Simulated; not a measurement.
**Deformation potentials of BaTiO3 (Barioperovskite) by GW**

Wanted: gap changes of BaTiO3 (Barioperovskite) under several strains (per length; ions relaxed at each).

Calculated with an electronic-structure code; a semilocal functional, HSE06 and G0W0, plane waves, PAW.

Report form: the programs' logs are mostly left out.

## 1. Starting point

It takes space group Amm2 (No. 38, orthorhombic). Conventional cell: a = 3.986 Å, b = 5.674 Å, c = 5.690 Å, α = 90.00°, β = 90.00°, γ = 90.00°. Ba has 12 O at 2.75 to 2.94 Å nearest. Ti has 6 O at 1.85 to 2.18 Å nearest. Nearest to O lie 2 Ti at 2.00 Å and 4 Ba at 2.75 to 2.94 Å. Nearest to O lie 2 Ti at 1.85 to 2.18 Å and 4 Ba at 2.79 to 2.88 Å. Farther neighbours and most contacts between anions are not listed.

The cell is from the Crystallography Open Database; the positions were relaxed with LDA. Spin-orbit coupling is left out unless a step names it.

## 2. Unstrained: LDA

This step: DFT, LDA, plane waves, PAW; PAW set soft_1.

Contents of input.yaml:

```yaml
crystal:
  lattice:
    - [3.9855, 0.0, 0.0]
    - [0.0, 2.8369, 2.84515]
    - [0.0, -2.8369, 2.84515]
  atoms:
    - { symbol: Ba, position: [0.0, 0.0089427566, 0.0089427566] }
    - { symbol: Ti, position: [0.5, 0.5222135766, 0.5222135766] }
    - { symbol: O, position: [0.0, 0.4914234599, 0.4914234599] }
    - { symbol: O, position: [0.5, 0.4926565244, 0.9816436825] }
    - { symbol: O, position: [0.5, 0.9816436825, 0.4926565244] }
kpoints:
  mp_grid: { grid: [6, 6, 6] }
  band_path:
    path:
      - [0.0, 0.0, 0.0]
      - [0.0, 0.5, 0.5]
      - [0.5, 0.0, 0.0]
      - [0.5, 0.49855227, -0.49855227]
      - [0.5, 0.50144773, 0.49855227]
    npoints: 1
hamiltonian:
  xc: lda
  pseudopotentials: { kind: paw, paw: { folder: soft_1 }, xc_functional: pbe }
scf:
  occupations: { method: fermi_dirac, width: 0.02 }
  n_extra_bands: 5
output:
  eigenvalues: true
```

Started as:

```
$ dft run input.yaml --threads 3 --pin off --max-ram 92160MiB --backend cuda --events-out ev --progress --plain --runs-dir out --devices 1 --max-vram 13GiB
```

The job ended after 6.9 s (1 × NVIDIA H100 80GB HBM3 (shared by 6 runs) with 3 threads of AMD EPYC 7R13 (Zen 3), shared host; peak memory 0.92 GiB).

This step gave:

| Property | Result |
| --- | --- |
| gap | 2.183 eV |
| valence top at | A_0 |
| conduction bottom at | Γ |
| least direct gap | 2.542 eV |

The gap is indirect, with the least direct gap 0.36 eV higher.

## 3. Unstrained: G0W0

G0W0 replaces the xc potential by the self-energy, built once from these orbitals. Only a window of levels is corrected, while the sums run over the empty bands that the input names. This step takes PAW set soft_1 files.

This step: G0W0 on LDA, plane waves, PAW; PAW set soft_1.

input.yaml, the sections that differ from step 2:

```yaml
kpoints:
  mp_grid: { grid: [4, 4, 4] }
scf:
  occupations: { method: fixed }
gw:
  n_empty_bands: 242
  ecut_chi: 140
  qp_bands: [v2, c2]
  qp_kpoints: band_edges
  screening: { model: contour_deformation }
# crystal, hamiltonian: as in step 2
# output: removed
```

Run time: 20 s. Hardware: 1 × NVIDIA H100 80GB HBM3 (shared by 6 runs) with 3 threads; peak memory 1.3 GiB.

This step gave:

| Property | Result |
| --- | --- |
| bands summed | 262 |
| RPA ε∞ on this mesh (eigenvalues) | 5.409, 5.864, 5.959 |
| plane waves in the screening matrix | 251 |
| q-points in the mesh | 64 |
| G0W0 gap on the mesh | 3.920 eV |
| k of the valence top | -0.5, -0.5, -0.5 |
| k of the conduction bottom | 0, 0, 0 |
| starting gap on the mesh | 2.183 eV |
| Z at the valence top | 0.7210 |
| Z at the conduction bottom | 0.7423 |
| least direct G0W0 gap on the computed points | 4.256 eV |

The gap on the mesh goes from 2.18 eV to 3.92 eV, a correction of +1.74 eV. Between the two edge states, bare exchange in place of the xc potential would open the gap by 12.67 eV, and correlation takes back 10.93 eV.

## 4. Unstrained: HSE06

The screened hybrid is the usual rung above semilocal functionals: a quarter of exact exchange, cut off beyond a few ångström.

This step: DFT, HSE06, plane waves, PAW; PAW set soft_1.

input.yaml: that of step 3 with these lines changed.

```diff
@@ -13,12 +13,17 @@
   mp_grid: { grid: [4, 4, 4] }
+  band_path:
+    path:
+      - [0.0, 0.0, 0.0]
+      - [0.0, 0.5, 0.5]
+      - [0.5, 0.0, 0.0]
+      - [0.5, 0.49855227, -0.49855227]
+      - [0.5, 0.50144773, 0.49855227]
+    npoints: 1
 hamiltonian:
-  xc: lda
-  pseudopotentials: { kind: paw, paw: { folder: soft_1 }, xc_functional: pbe }
+  xc: hse06
+  pseudopotentials: { kind: paw, paw: { folder: soft_1 } }
 scf:
   occupations: { method: fixed }
-gw:
-  n_empty_bands: 242
-  ecut_chi: 140
-  qp_bands: [v2, c2]
-  qp_kpoints: band_edges
-  screening: { model: contour_deformation }
+  n_extra_bands: 5
+output:
+  eigenvalues: true
```

The job ended after 31 s (1 × NVIDIA H100 80GB HBM3 (shared by 6 runs) with 3 threads; peak memory 1.2 GiB; 32 s of CPU time).

This step gave:

```yaml
gap: 3.721 eV
valence_top_at: k = (-0.500, -0.500, -0.500)
conduction_bottom_at: Γ
least_direct_gap: 4.107 eV
exact_exchange_fraction: 0.25
```

The gap stands +1.54 eV against LDA.

## 5. Hydrostatic +2.0 %: LDA

This step: DFT, LDA, plane waves, PAW; PAW set soft_1.

The cell differs from the one that the last finished run ended in (a 3.986 → 4.065 Å, b 4.018 → 4.098 Å, c 4.018 → 4.098 Å).

Contents of input.yaml:

```yaml
crystal:
  lattice:
    - [4.06521, 0.0, 0.0]
    - [0.0, 2.893638, 2.902053]
    - [0.0, -2.893638, 2.902053]
  atoms:
    - { symbol: Ba, position: [0.0, 0.0145380597, 0.0145380597] }
    - { symbol: Ti, position: [0.5, 0.5288834529, 0.5288834529] }
    - { symbol: O, position: [0.0, 0.4895681477, 0.4895681477] }
    - { symbol: O, position: [0.5, 0.4911432341, 0.9727471055] }
    - { symbol: O, position: [0.5, 0.9727471055, 0.4911432341] }
kpoints:
  mp_grid: { grid: [6, 6, 6] }
  band_path:
    path:
      - [0.0, 0.0, 0.0]
      - [0.0, 0.5, 0.5]
      - [0.5, 0.0, 0.0]
      - [0.5, 0.49855227, -0.49855227]
      - [0.5, 0.50144773, 0.49855227]
    npoints: 1
hamiltonian:
  xc: lda
  pseudopotentials: { kind: paw, paw: { folder: soft_1 }, xc_functional: pbe }
scf:
  occupations: { method: fermi_dirac, width: 0.02 }
  n_extra_bands: 5
output:
  eigenvalues: true
```

Wall time 8.4 s (1 × NVIDIA H100 80GB HBM3 (shared by 6 runs) with 3 threads); peak memory 0.9 GiB.

This step gave:

- gap: 2.372 eV
- valence top at: A_0
- conduction bottom at: Γ
- least direct gap: 2.886 eV

The gap is indirect, with the least direct gap 0.51 eV higher.

## 6. Hydrostatic +2.0 %: G0W0

This step: G0W0 on LDA, plane waves, PAW; PAW set soft_1.

input.yaml, the sections that differ from step 5:

```yaml
kpoints:
  mp_grid: { grid: [4, 4, 4] }
scf:
  occupations: { method: fixed }
gw:
  n_empty_bands: 242
  ecut_chi: 140
  qp_bands: [v2, c2]
  qp_kpoints: band_edges
  screening: { model: contour_deformation }
# crystal, hamiltonian: as in step 5
# output: removed
```

Run time: 46 s. Hardware: 1 × NVIDIA H100 80GB HBM3 (shared by 6 runs) with 3 threads; peak memory 1.4 GiB; 34 s of CPU time.

Numbers from this step:

| Item | Value |
| --- | --- |
| bands summed | 262 |
| RPA ε∞ on this mesh (eigenvalues) | 4.872, 5.501, 5.614 |
| plane waves in the screening matrix | 251 |
| G0W0 gap on the mesh | 4.179 eV |
| k of the valence top | -0.5, -0.5, -0.5 |
| k of the conduction bottom | 0, 0, 0 |
| starting gap on the mesh | 2.374 eV |
| least direct G0W0 gap on the computed points | 4.674 eV |

The gap on the mesh goes from 2.37 eV to 4.18 eV, a correction of +1.80 eV. Between the two edge states, bare exchange in place of the xc potential would open the gap by 12.65 eV, and correlation takes back 10.84 eV.

## 7. Hydrostatic +2.0 %: HSE06

This step: DFT, HSE06, plane waves, PAW; PAW set soft_1.

input.yaml: that of step 6 with these lines changed.

```diff
@@ -13,12 +13,21 @@
   mp_grid: { grid: [4, 4, 4] }
+  band_path:
+    path:
+      - [0.0, 0.0, 0.0]
+      - [0.0, 0.5, 0.5]
+      - [0.5, 0.0, 0.0]
+      - [0.5, 0.49855227, -0.49855227]
+      - [0.5, 0.50144773, 0.49855227]
+    npoints: 1
 hamiltonian:
-  xc: lda
-  pseudopotentials: { kind: paw, paw: { folder: soft_1 }, xc_functional: pbe }
+  xc: hse06
+  pseudopotentials: { kind: paw, paw: { folder: soft_1 } }
 scf:
   occupations: { method: fixed }
-gw:
-  n_empty_bands: 242
-  ecut_chi: 140
-  qp_bands: [v2, c2]
-  qp_kpoints: band_edges
-  screening: { model: contour_deformation }
+  n_extra_bands: 5
+output:
+  eigenvalues: true
+  write_density: true
+  write_potential: true
+  elf: true
+  volumetric_format: npy
```

The job ended after 31 s (1 × NVIDIA H100 80GB HBM3 (shared by 6 runs) with 3 threads; peak memory 1.2 GiB; 21 s of CPU time).

Numbers from this step:

```yaml
gap: 3.920 eV
valence_top_at: A_0
conduction_bottom_at: Γ
least_direct_gap: 4.478 eV
```

The gap stands +1.55 eV against LDA.

## 8. Hydrostatic +1.0 %: LDA

This step: DFT, LDA, plane waves, PAW; PAW set soft_1.

The cell differs from the one that the last finished run ended in (a 4.065 → 4.025 Å, b 4.098 → 4.058 Å, c 4.098 → 4.058 Å).

Contents of input.yaml:

```yaml
crystal:
  lattice:
    - [4.025355, 0.0, 0.0]
    - [0.0, 2.865269, 2.8736015]
    - [0.0, -2.865269, 2.8736015]
  atoms:
    - { symbol: Ba, position: [0.0, 0.011526107, 0.011526107] }
    - { symbol: Ti, position: [0.5, 0.525776329, 0.525776329] }
    - { symbol: O, position: [0.0, 0.4905268089, 0.4905268089] }
    - { symbol: O, position: [0.5, 0.4918708844, 0.9771798707] }
    - { symbol: O, position: [0.5, 0.9771798707, 0.4918708844] }
kpoints:
  mp_grid: { grid: [6, 6, 6] }
  band_path:
    path:
      - [0.0, 0.0, 0.0]
      - [0.0, 0.5, 0.5]
      - [0.5, 0.0, 0.0]
      - [0.5, 0.49855227, -0.49855227]
      - [0.5, 0.50144773, 0.49855227]
    npoints: 1
hamiltonian:
  xc: lda
  pseudopotentials: { kind: paw, paw: { folder: soft_1 }, xc_functional: pbe }
scf:
  occupations: { method: fermi_dirac, width: 0.02 }
  n_extra_bands: 5
output:
  eigenvalues: true
```

Elapsed: 9.8 s, on 1 × NVIDIA H100 80GB HBM3 (shared by 6 runs) with 3 threads; peak memory 0.9 GiB; 8.7 s of CPU time.

This step gave:

```
gap                  : 2.279 eV
valence top at       : k = (-0.500, -0.500, -0.500)
conduction bottom at : Γ
least direct gap     : 2.728 eV
```

The gap is indirect, with the least direct gap 0.45 eV higher.

## 9. Hydrostatic +1.0 %: G0W0

This step: G0W0 on LDA, plane waves, PAW; PAW set soft_1.

input.yaml, the sections that differ from step 8:

```yaml
kpoints:
  mp_grid: { grid: [4, 4, 4] }
scf:
  occupations: { method: fixed }
gw:
  n_empty_bands: 242
  ecut_chi: 140
  qp_bands: [v2, c2]
  qp_kpoints: band_edges
  screening: { model: contour_deformation }
# crystal, hamiltonian: as in step 8
# output: removed
```

Wall time 23 s (1 × NVIDIA H100 80GB HBM3 (shared by 6 runs) with 3 threads); peak memory 1.3 GiB.

This step gave:

| Quantity | Value |
| --- | --- |
| bands summed | 262 |
| RPA ε∞ on this mesh (eigenvalues) | 5.116, 5.668, 5.768 |
| plane waves in the screening matrix | 251 |
| G0W0 gap on the mesh | 4.050 eV |
| k of the valence top | -0.5, -0.5, -0.5 |
| k of the conduction bottom | 0, 0, 0 |
| starting gap on the mesh | 2.280 eV |
| least direct G0W0 gap on the computed points | 4.477 eV |

The gap on the mesh goes from 2.28 eV to 4.05 eV, a correction of +1.77 eV. Between the two edge states, bare exchange in place of the xc potential would open the gap by 12.65 eV, and correlation takes back 10.88 eV.

## 10. Hydrostatic +1.0 %: HSE06

This step: DFT, HSE06, plane waves, PAW; PAW set soft_1.

input.yaml: that of step 9 with these lines changed.

```diff
@@ -13,12 +13,17 @@
   mp_grid: { grid: [4, 4, 4] }
+  band_path:
+    path:
+      - [0.0, 0.0, 0.0]
+      - [0.0, 0.5, 0.5]
+      - [0.5, 0.0, 0.0]
+      - [0.5, 0.49855227, -0.49855227]
+      - [0.5, 0.50144773, 0.49855227]
+    npoints: 1
 hamiltonian:
-  xc: lda
-  pseudopotentials: { kind: paw, paw: { folder: soft_1 }, xc_functional: pbe }
+  xc: hse06
+  pseudopotentials: { kind: paw, paw: { folder: soft_1 } }
 scf:
   occupations: { method: fixed }
-gw:
-  n_empty_bands: 242
-  ecut_chi: 140
-  qp_bands: [v2, c2]
-  qp_kpoints: band_edges
-  screening: { model: contour_deformation }
+  n_extra_bands: 5
+output:
+  eigenvalues: true
```

Run time: 29 s. Hardware: 1 × NVIDIA H100 80GB HBM3 (shared by 6 runs) with 3 threads; peak memory 1.2 GiB.

Numbers from this step:

* gap: 3.821 eV
* valence top at: A_0
* conduction bottom at: Γ
* least direct gap: 4.308 eV

The gap stands +1.54 eV against LDA.

## 11. Uniaxial along z -0.5 %: LDA

This step: DFT, LDA, plane waves, PAW; PAW set soft_1.

The cell differs from the one that the last finished run ended in (a 4.025 → 3.986 Å, b 4.058 → 4.008 Å, c 4.058 → 4.008 Å, α 89.8 → 90.1°).

Contents of input.yaml:

```yaml
crystal:
  lattice:
    - [3.9855, 0.0, 0.0]
    - [0.0, 2.8369, 2.83092425]
    - [0.0, -2.8369, 2.83092425]
  atoms:
    - { symbol: Ba, position: [0.0, 0.0082563473, 0.0082563473] }
    - { symbol: Ti, position: [0.5, 0.5211629014, 0.5211629014] }
    - { symbol: O, position: [0.0, 0.4918949905, 0.4918949905] }
    - { symbol: O, position: [0.5, 0.4929117493, 0.9826540116] }
    - { symbol: O, position: [0.5, 0.9826540116, 0.4929117493] }
kpoints:
  mp_grid: { grid: [6, 6, 6] }
  band_path:
    path:
      - [0.0, 0.0, 0.0]
      - [0.0, 0.5, 0.5]
      - [0.5, 0.0, 0.0]
      - [0.5, 0.49855227, -0.49855227]
      - [0.5, 0.50144773, 0.49855227]
    npoints: 1
hamiltonian:
  xc: lda
  pseudopotentials: { kind: paw, paw: { folder: soft_1 }, xc_functional: pbe }
scf:
  occupations: { method: fermi_dirac, width: 0.02 }
  n_extra_bands: 5
output:
  eigenvalues: true
```

The job ended after 6.5 s (1 × NVIDIA H100 80GB HBM3 (shared by 6 runs) with 3 threads; peak memory 0.9 GiB).

Numbers from this step:

* gap: 2.156 eV
* valence top at: A_0
* conduction bottom at: Γ
* least direct gap: 2.501 eV

The gap is indirect, with the least direct gap 0.35 eV higher.

## 12. Uniaxial along z -0.5 %: G0W0

This step: G0W0 on LDA, plane waves, PAW; PAW set soft_1.

input.yaml, the sections that differ from step 11:

```yaml
kpoints:
  mp_grid: { grid: [4, 4, 4] }
scf:
  occupations: { method: fixed }
gw:
  n_empty_bands: 242
  ecut_chi: 140
  qp_bands: [v2, c2]
  qp_kpoints: band_edges
  screening: { model: contour_deformation }
# crystal, hamiltonian: as in step 11
# output: removed
```

It took 18 s on 1 × NVIDIA H100 80GB HBM3 (shared by 6 runs) with 3 threads; peak memory 1.4 GiB.

Numbers from this step:

- bands summed: 262
- RPA ε∞ on this mesh (eigenvalues): 5.492, 5.936, 6.018
- plane waves in the screening matrix: 251
- G0W0 gap on the mesh: 3.881 eV
- k of the valence top: -0.5, -0.5, -0.5
- k of the conduction bottom: 0, 0, 0
- starting gap on the mesh: 2.155 eV
- least direct G0W0 gap on the computed points: 4.205 eV

The gap on the mesh goes from 2.15 eV to 3.88 eV, a correction of +1.73 eV. Between the two edge states, bare exchange in place of the xc potential would open the gap by 12.69 eV, and correlation takes back 10.96 eV.

## 13. Uniaxial along z -0.5 %: HSE06

This step: DFT, HSE06, plane waves, PAW; PAW set soft_1.

input.yaml: that of step 12 with these lines changed.

```diff
@@ -13,12 +13,17 @@
   mp_grid: { grid: [4, 4, 4] }
+  band_path:
+    path:
+      - [0.0, 0.0, 0.0]
+      - [0.0, 0.5, 0.5]
+      - [0.5, 0.0, 0.0]
+      - [0.5, 0.49855227, -0.49855227]
+      - [0.5, 0.50144773, 0.49855227]
+    npoints: 1
 hamiltonian:
-  xc: lda
-  pseudopotentials: { kind: paw, paw: { folder: soft_1 }, xc_functional: pbe }
+  xc: hse06
+  pseudopotentials: { kind: paw, paw: { folder: soft_1 } }
 scf:
   occupations: { method: fixed }
-gw:
-  n_empty_bands: 242
-  ecut_chi: 140
-  qp_bands: [v2, c2]
-  qp_kpoints: band_edges
-  screening: { model: contour_deformation }
+  n_extra_bands: 5
+output:
+  eigenvalues: true
```

Elapsed: 33 s, on 1 × NVIDIA H100 80GB HBM3 (shared by 6 runs) with 3 threads; peak memory 1.2 GiB.

Numbers from this step:

* gap: 3.692 eV
* valence top at: A_0
* conduction bottom at: Γ
* least direct gap: 4.063 eV

The gap stands +1.54 eV against LDA.

## 14. Biaxial in xy -2.0 %: LDA

This step: DFT, LDA, plane waves, PAW; PAW set soft_1.

The cell differs from the one that the last finished run ended in (a 3.986 → 3.906 Å, b 4.008 → 3.978 Å, c 4.008 → 3.978 Å, α 90.1 → 88.7°).

Contents of input.yaml:

```yaml
crystal:
  lattice:
    - [3.90579, 0.0, 0.0]
    - [0.0, 2.780162, 2.84515]
    - [0.0, -2.780162, 2.84515]
  atoms:
    - { symbol: Ba, position: [0.0, 0.0071907808, 0.0071907808] }
    - { symbol: Ti, position: [0.5, 0.518692319, 0.518692319] }
    - { symbol: O, position: [0.0, 0.490781907, 0.490781907] }
    - { symbol: O, position: [0.5, 0.4936285617, 0.9865864314] }
    - { symbol: O, position: [0.5, 0.9865864314, 0.4936285617] }
kpoints:
  mp_grid: { grid: [6, 6, 6] }
  band_path:
    path:
      - [0.0, 0.0, 0.0]
      - [0.0, 0.5, 0.5]
      - [0.5, 0.0, 0.0]
      - [0.5, 0.49855227, -0.49855227]
      - [0.5, 0.50144773, 0.49855227]
    npoints: 1
hamiltonian:
  xc: lda
  pseudopotentials: { kind: paw, paw: { folder: soft_1 }, xc_functional: pbe }
scf:
  occupations: { method: fermi_dirac, width: 0.02 }
  n_extra_bands: 5
output:
  eigenvalues: true
```

The job ended after 6.7 s (1 × NVIDIA H100 80GB HBM3 (shared by 6 runs) with 3 threads; peak memory 0.92 GiB; 5 s of CPU time).

Numbers from this step:

| Quantity | Value |
| --- | --- |
| gap | 2.080 eV |
| valence top at | A_0 |
| conduction bottom at | Γ |
| least direct gap | 2.290 eV |

The gap is indirect, with the least direct gap 0.21 eV higher.

## 15. Biaxial in xy -2.0 %: G0W0

This step: G0W0 on LDA, plane waves, PAW; PAW set soft_1.

input.yaml, the sections that differ from step 14:

```yaml
kpoints:
  mp_grid: { grid: [4, 4, 4] }
scf:
  occupations: { method: fixed }
gw:
  n_empty_bands: 242
  ecut_chi: 140
  qp_bands: [v2, c2]
  qp_kpoints: band_edges
  screening: { model: contour_deformation }
# crystal, hamiltonian: as in step 14
# output: removed
```

The job ended after 22 s (1 × NVIDIA H100 80GB HBM3 (shared by 6 runs) with 3 threads; peak memory 1.3 GiB; 32 s of CPU time).

Numbers from this step:

```yaml
bands_summed: 262
rpa_eps_infinity_on_this_mesh_eigenvalues: 5.759, 6.032, 6.172
plane_waves_in_the_screening_matrix: 251
g0w0_gap_on_the_mesh: 3.792 eV
k_of_the_valence_top: -0.5, -0.5, -0.5
k_of_the_conduction_bottom: 0, 0, 0
starting_gap_on_the_mesh: 2.079 eV
least_direct_g0w0_gap_on_the_computed_points: 3.972 eV
```

The gap on the mesh goes from 2.08 eV to 3.79 eV, a correction of +1.71 eV. Between the two edge states, bare exchange in place of the xc potential would open the gap by 12.65 eV, and correlation takes back 10.94 eV.

(Continued in part 2 of 2.)

[Paths, hosts, dates, memory and timing lines, banners, echoed tables and standing remarks are left out of the program output.]

[Logs are printed without paths, hosts, clocks, repeated set-up lines and the standing remarks that a program may print on its own settings, such as how far it seeks lower states.]

[Runs of the session that timed out or met a known fault of the program may be left out.]

[Cells called generated may have been cut or substituted from an entry of the Crystallography Open Database or the Materials Project.]

[Hosts, paths, dates, database ids (printed as entryN), source tags and the programs' standing remarks are cut or masked in the printed files.]
